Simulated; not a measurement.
# Metal on semiconductor: Si/CoSi2, part 4 of 5

Wanted: barrier heights, local density of states and T(E) for Si/CoSi2. The semiconductor is Si diamond(111), undoped, with its far face capped by hydrogen, and the metal is CoSi2 fluorite(111), in direct contact. After relaxation the nearest pair at the metal is Si–Si at 2.38 Å, along the normal. The common net has a side of 3.868 Å, which strains the semiconductor by +0.0 % and the metal by +2.1 %, against typed lattice constants near PBE's. The first steps treat the bulk crystals alone.

PBE DFT, plane waves, PAW files (the session's first sound run).

So far. Step 4 (Relaxing the interfaces): The largest force component on a free atom ends at 0.0066 eV/Å. At one or more of this run's solves the program warned of density in the dipole ramp over its bound, where dipole, forces and levels can be off. Step 5 (T(E) from the semiconductor into the metal, atomic …): The semiconductor's channels close between -0.30 and +0.35 eV. In the worse lead the potential repeats within 7.4 meV, which the program lets pass.

### 6. The contact's transmission, atomic planes in the barrier 10, gap between the electrodes 18.16 Å

Level of this step: PBE DFT, plane waves, PAW files; ballistic transmission by layer matching between semi-infinite leads.

System of this step: Si/CoSi2. The cell holds 58 atoms: 48 Si, 9 Co and 1 H. Its edges and angles: a = 3.868 Å, b = 3.868 Å, c = 102.522 Å, α = 90.0°, β = 90.0°, γ = 120.0°. Regions: left electrode, 20 atoms (20 Si); barrier, 10 atoms (10 Si); right electrode, 27 atoms (18 Si and 9 Co). Vacuum lies along c.

More semiconductor under the metal, by copies of a relaxed pair of planes.

Contents of input.yaml:

```yaml
crystal:
  lattice:
    - [3.868, 0.0, 0.0]
    - [-1.934, 3.3497862618, 0.0]
    - [0.0, 0.0, 102.5215447252]
  atoms:
    - { symbol: Si, position: [0.66666667, 0.33333333, 0.1511877337] }
    - { symbol: Si, position: [0.0, 0.0, 0.158888637] }
    - { symbol: Si, position: [0.0, 0.0, 0.1819913469] }
    - { symbol: Si, position: [0.33333333, 0.66666667, 0.1896922502] }
    - { symbol: Si, position: [0.33333333, 0.66666667, 0.2127949601] }
    - { symbol: Si, position: [0.66666667, 0.33333333, 0.2204958634] }
    - { symbol: Si, position: [0.66666667, 0.33333333, 0.2435985733] }
    - { symbol: Si, position: [0.0, 0.0, 0.2512994766] }
    - { symbol: Si, position: [0.0, 0.0, 0.2744021866] }
    - { symbol: Si, position: [0.33333333, 0.66666667, 0.2821030899] }
    - { symbol: Si, position: [0.33333333, 0.66666667, 0.3052057998] }
    - { symbol: Si, position: [0.66666667, 0.33333333, 0.3129067031] }
    - { symbol: Si, position: [0.66666667, 0.33333333, 0.336009413] }
    - { symbol: Si, position: [0.0, 0.0, 0.3437103163] }
    - { symbol: Si, position: [0.0, 0.0, 0.3668130262] }
    - { symbol: Si, position: [0.33333333, 0.66666667, 0.3745139295] }
    - { symbol: Si, position: [0.33333333, 0.66666667, 0.3976166395] }
    - { symbol: Si, position: [0.66666667, 0.33333333, 0.4053175428] }
    - { symbol: Si, position: [0.66666667, 0.33333333, 0.4284121241] }
    - { symbol: Si, position: [0.0, 0.0, 0.4360968546] }
    - { symbol: Si, position: [0.0, 0.0, 0.4591890085] }
    - { symbol: Si, position: [0.33333333, 0.66666667, 0.4668701884] }
    - { symbol: Si, position: [0.33333333, 0.66666667, 0.4899774804] }
    - { symbol: Si, position: [0.66666667, 0.33333333, 0.4976620591] }
    - { symbol: Si, position: [0.66666667, 0.33333333, 0.5207719009] }
    - { symbol: Si, position: [0.0, 0.0, 0.5284564796] }
    - { symbol: Si, position: [0.0, 0.0, 0.5515663213] }
    - { symbol: Si, position: [0.33333333, 0.66666667, 0.5592509] }
    - { symbol: Si, position: [0.33333333, 0.66666667, 0.5823607417] }
    - { symbol: Si, position: [0.66666667, 0.33333333, 0.5899829135] }
    - { symbol: Si, position: [0.66666667, 0.33333333, 0.6132141258] }
    - { symbol: Co, position: [0.0, 0.0, 0.6190197407] }
    - { symbol: Si, position: [0.33333333, 0.66666667, 0.6252521798] }
    - { symbol: Si, position: [0.0, 0.0, 0.6407120861] }
    - { symbol: Co, position: [0.33333333, 0.66666667, 0.6478690803] }
    - { symbol: Si, position: [0.66666667, 0.33333333, 0.6550260745] }
    - { symbol: Si, position: [0.33333333, 0.66666667, 0.6704859808] }
    - { symbol: Co, position: [0.66666667, 0.33333333, 0.677642975] }
    - { symbol: Si, position: [0.0, 0.0, 0.6847999692] }
    - { symbol: Si, position: [0.66666667, 0.33333333, 0.7002598755] }
    - { symbol: Co, position: [0.0, 0.0, 0.7074168697] }
    - { symbol: Si, position: [0.33333333, 0.66666667, 0.7145738638] }
    - { symbol: Si, position: [0.0, 0.0, 0.7300337702] }
    - { symbol: Co, position: [0.33333333, 0.66666667, 0.7371907644] }
    - { symbol: Si, position: [0.66666667, 0.33333333, 0.7443477585] }
    - { symbol: Si, position: [0.33333333, 0.66666667, 0.7598076649] }
    - { symbol: Co, position: [0.66666667, 0.33333333, 0.7669646591] }
    - { symbol: Si, position: [0.0, 0.0, 0.7741216532] }
    - { symbol: Si, position: [0.66666667, 0.33333333, 0.7895815596] }
    - { symbol: Co, position: [0.0, 0.0, 0.7967385538] }
    - { symbol: Si, position: [0.33333333, 0.66666667, 0.8038955479] }
    - { symbol: Si, position: [0.0, 0.0, 0.8193554543] }
    - { symbol: Co, position: [0.33333333, 0.66666667, 0.8265124485] }
    - { symbol: Si, position: [0.66666667, 0.33333333, 0.8336694426] }
    - { symbol: Si, position: [0.33333333, 0.66666667, 0.849129349] }
    - { symbol: Co, position: [0.66666667, 0.33333333, 0.8562863432] }
    - { symbol: Si, position: [0.0, 0.0, 0.8634433373] }
    - { symbol: H, position: [0.66666667, 0.33333333, 0.1365566627] }
kpoints:
  mp_grid: { grid: [8, 8, 1] }
scf:
  occupations: { method: fermi_dirac, width: 0.1 }
  max_iter: 150
hamiltonian:
  xc: pbe
efield:
  axis: 3
  dipole_correction: true
output:
  transmission:
    kmesh: [12, 12]
    e_range: [-2.5, 2.5]
    de: 0.05
    leads: [[8, 10], [43, 46]]
  dos: { projected: true, e_range: [-6, 5], de: 0.05 }
  write_potential: true
  write_density: true
  volumetric_format: npy
```

On the command line:

```
$ dft run input.yaml --threads 8 --pin off --max-ram 24576MiB --backend cpu --events-out ev --progress --plain --runs-dir out
```

Numbers of over 12 decimals in the logs are rounded to 6 here.

Output:

```text
[...]
Crystal: 58 atoms, lattice volume = 1328.369 Å³
Basis set: ecut = 420 eV, 26179 PW (Γ)
Bands: 231, of which v1, the nominal top of the filled ones, is band 173 counted from 1 (172 counted from 0)
Symmetry: 6 space group operations
[...]
k-points: 10 of 64 (time reversal used)
[...]
SCF iter   1: F=—  HF=-76680.792600 eV  |F-HF|=—  |Δ(HF+E_count)|=         —  Δρ=6.16e-3  dr2=1.40e1  ethr=1.77e-3  p=-0.068 e·Å  D=-9.30e-3 V/Å  ΔV_dip=0.95 eV  dr2_dipole=1.17e0  V_vac-E_F(+/−)=4.61/3.66 eV  ⟨swp⟩=9.5  Hψ=12851  notcnv=0  defer=79
[...]
SCF iter  16: F=-76680.701511 eV  HF=-76680.701511 eV  |F-HF|=2.99e-8  |Δ(HF+E_count)|=   3.53e-8  Δρ=9.88e-7  dr2=4.24e-8  ethr=2.89e-11  p=-0.044 e·Å  D=-5.97e-3 V/Å  ΔV_dip=0.61 eV  dr2_dipole=3.92e-10  V_vac-E_F(+/−)=4.96/4.35 eV  ⟨swp⟩=20.7  Hψ=8982  notcnv=0
SCF 1 converged in 16 iterations: F = -76680.701511 eV  dr2 = 4.24e-8
[...]
transmission: 146 of 1387 steps passed
transmission: 279 of 1387 steps passed
[...]
transmission: 1387 of 1387 steps passed
[...]
SCF converged after 16 iterations
Free energy (F): -76680.701511 eV
[...]
Internal energy: -76680.317918 eV  (E = F + TS)
E sigma→0 (E₀):  -76680.509714 eV
Entropy (-TS):   -0.383593 eV (-6.614 meV/atom)
Fermi energy:    4.993528 eV
Dipole field:    D = -0.005955 V/Å  (p = -0.043719 e·Å, saw-weighted, corrected)
Work function:   Φ+ = 4.9593 eV   Φ− = 4.3487 eV
[...]
--- Band table (eV; the first three rows and the last of 10) ---
  k-point 0: bands = [... 169 lower, 6.1776, 6.1776, 6.1920, 6.2324, 6.2805, 6.3376, 6.3856, 6.4384, ... 54 higher]
  k-point 1: bands = [... 169 lower, 5.8146, 5.8858, 6.0983, 6.2261, 6.4375, 6.4744, 6.5312, 6.6443, ... 54 higher]
  k-point 2: bands = [... 169 lower, 4.8913, 4.8958, 5.2061, 5.4863, 5.5254, 5.8174, 5.8537, 5.9434, ... 54 higher]
  k-point 9: bands = [... 169 lower, 4.1721, 4.3035, 4.4325, 4.5289, 4.5352, 4.5689, 4.5745, 5.0608, ... 54 higher]
--- Transmission ---
  basis      : 121 plane waves across, 73 finite elements along
  points     : 19, standing for a mesh of 12 x 12
[...]
channels       : 0.000000e0 a spin
[...]
slowest decay  : 0.0799 /Å at (0.0000, 0.0000)
[...]
channels       : 1.270833e0 a spin
[...]
slowest decay  : 0.0672 /Å at (0.4167, 0.0833)
  junction   : crystal 0 to crystal 1, 39.19 to 74.05 Å
    transmission   : 0.000000e0 a spin
[...]
```

Run time: 4.8 min. Hardware: 8 threads of Arm Neoverse V2, shared host; peak memory 11 GiB.

This step gave:

| Item | Value |
| --- | --- |
| free energy | -76680.7015 eV |
| Fermi energy | 4.994 eV |
| potential step in the lower lead | 1.4 meV |
| potential step in the upper lead | 7.3 meV |
| work function, upper face | 4.959 eV |
| work function, lower face | 4.349 eV |
| dipole along the normal | -0.04372 e·Å |
| dipole's counter field | -0.005955 V/Å |

One spin. The transmission, zone mean by energy, zero at the Fermi level:

```
energy (eV)  transmission, zone mean
      -2.50                    0.677
      -2.35                    0.563
      -2.25                    0.484
      -2.10                    0.432
      -1.95                    0.471
      -1.80                    0.473
      -1.70                    0.524
      -1.55                    0.521
      -1.40                    0.287
      -1.30                    0.346
      -1.15                    0.184
      -1.00                    0.176
      -0.90                    0.118
      -0.75                   0.0991
      -0.60                   0.0443
      -0.45                   0.0367
      -0.35                  0.00469
      -0.20                        0
      -0.05                        0
       0.00                        0
       0.05                        0
       0.20                        0
       0.35                        0
       0.45                        0
       0.60                   0.0154
       0.75                   0.0263
       0.90                  0.00952
       1.00                   0.0306
       1.15                   0.0474
       1.30                   0.0714
       1.40                   0.0519
       1.55                    0.188
       1.70                    0.370
       1.80                    0.423
       1.95                    0.586
       2.10                    0.810
       2.25                    0.995
       2.35                     1.09
       2.50                     1.10
```

One spin. Open channels, zone mean against energy, zero at the Fermi level:

```
energy (eV)  lower lead  upper lead
     -2.400        1.76        1.15
     -2.200        1.63        1.44
     -2.000        1.59        1.55
     -1.800        1.38        2.10
     -1.600        1.34        1.79
     -1.400       0.938        1.24
     -1.200       0.604        1.72
     -1.000       0.562        1.63
     -0.800       0.312        1.67
     -0.600       0.146        1.94
     -0.400       0.104        1.79
     -0.200           0        1.60
      0.000           0        1.27
      0.200           0        1.23
      0.400      0.0417       0.979
      0.600       0.208       0.986
      0.800       0.417       0.722
      1.000       0.667       0.597
      1.200       0.861       0.639
      1.400        1.19       0.569
      1.600        1.40       0.965
      1.800        1.99       0.965
      2.000        2.19        1.22
      2.200        2.19        1.56
      2.400        2.03        1.83
```

Projected DOS an atom over height of the atomic layer and energy from the Fermi level. Layers: H Si Si Si Si Si Si Si Si Si Si Si Si Si Si Si Si Si Si Si Si Si Si Si Si Si Si Si Si Si Si Si Co Si Si Co Si Si Co Si Si Co Si Si Co Si Si Co Si Si Co Si Si Co Si Si Co Si; projections on atoms miss part of the total, and the computed bands can run out at the top of the range; a column is the mean of 4 neighbouring layers, the last of those left over.

Ten even steps from '_' (0.00 states/eV) to '@' (2.48 states/eV), each cell a mean:
```
______________________________
____..__......................
....................::..::....
::::--::--::::::..............
..............................
::::::::::::::::..::::::::....
..::::::::::::..............::
__............______________::
____________________________..
________________..__........::
________________::....::....==
________________==--::==--::==
__..............**----**----@@
..::::::::::::::%%++==@@====##
::::::::::::::::==::::--::::++
::::::::::::::::--::::--::::--
::::::::::::::::::::::::::::::
..::::::::::::::------==----::
::..............::::::::::::..
________________............__
________________............__
________________......__....__
```
Columns: height of the atomic layer (Å) from 16.1 to 88.2 (not evenly spaced); rows upwards: energy from the Fermi level (eV) from -6 to 5.

The semiconductor's channels close between -0.30 and +0.35 eV. In the worse lead the potential repeats within 7.3 meV, which the program lets pass.

(Continued in part 5 of 5.)

[Logs are printed without paths, hosts, clocks, repeated set-up lines and the standing remarks that a program may print on its own settings, such as how far it seeks lower states.]

[Hosts, paths, dates, database ids (printed as entryN), source tags and the programs' standing remarks are cut or masked in the printed files.]
